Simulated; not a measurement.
## ZrC (model cell, started as zinc blende): heat capacity C_V against temperature, fitted and tested on a withheld row

The structure was built from a prototype and need not be the compound's stable phase.

System: ZrC (model cell, started as zinc blende), 1 Zr and 1 C in the cell, space group F-43m. Cell as run: a = 3.600, b = 3.600, c = 3.600 Å, angles 60.0, 60.0, 60.0°, 2 atoms. From the study “ZrC (model cell, started as zinc blende): phonons and vibrational spectra”.

Method: DFT PBE, scalar-relativistic, plane waves, PAW. Settings shared by all rows: cutoff 420 eV, 12×12×12 k-mesh, 4×4×4 q-mesh, fixed occupations. The program's warnings: phonon interpolation lacks quadrupole term. Without the field, the optical modes at Γ form one degenerate level at 512 cm⁻¹. With the macroscopic field of the longitudinal modes the top of the zone-centre spectrum lies at 598 cm⁻¹, against 512 cm⁻¹ without it. The tensors are the static, non-resonant ones, while 532 nm light (2.33 eV) lies above the computed gap.

Harmonic thermodynamic functions per atom, from the density of states. Interpolated from a 4×4×4 q mesh.

The table, with one value held back:

```
temperature (K)  heat capacity C_V (J/mol-atom/K)
              0                              0.00
             50                              3.22
            100                              8.39
            200                             15.34
            300                             19.30
            400                                 ?
            500                             22.52
            600                             23.21
            700                             23.64
            800                             23.93
            900                             24.14
           1000                             24.28
```

**Question.** What heat capacity C_V should the row at temperature = 400 K hold? Fit a suitable law to the other rows.

**Law.** At high temperature the harmonic heat capacity approaches 3R as C_V = 3R (1 − Θ²/20T² + b/T⁴), a parabola in 1/T², with Θ the second-moment Debye temperature. Only rows above 0.85 × 3R are used. In symbols, C_V = c0 + c1 w + c2 w², w = 10⁴/T², with heat capacity C_V in J/mol-atom/K.

**Fit.** Least squares on 6 rows gives c0 = 24.9249, c1 = -65.7003 and c2 = 139.71.

```
temperature (K)         w  computed     fit  computed − fit
            500      0.04     22.52  22.520           0.000
            600  0.027778     23.21  23.208           0.002
            700  0.020408     23.64  23.642          -0.002
            800  0.015625     23.93  23.932          -0.002
            900  0.012346     24.14  24.135           0.005
           1000      0.01     24.28  24.282          -0.002
```

The intercept, 24.92, stands against 3R = 24.94 J/(mol K). From the linear term, Θ = √(−20 × 10⁴ c1 / c0) = 726 K.

**Prediction.** At temperature = 400 K, w = 0.0625, so the law predicts 21.364 J/mol-atom/K. The computed value is 21.38 J/mol-atom/K, 0.016 above the prediction (0.1 % of it). The row lies beyond the fitted rows, so this is an extrapolation. The miss is 5.8 times the rms residual of the fit, 0.003.

The run (DFPT phonons, PBE, ZrC, 2 atoms, k-mesh 12×12×12, cutoff 420 eV, q-mesh 4×4×4) took 2.4 min on 4 threads of Arm Neoverse V1, shared host.

[Logs are printed without paths, hosts, clocks, repeated set-up lines and the standing remarks that a program may print on its own settings, such as how far it seeks lower states.]

[Hosts, paths, dates, database ids (printed as entryN), source tags and the programs' standing remarks are cut or masked in the printed files.]
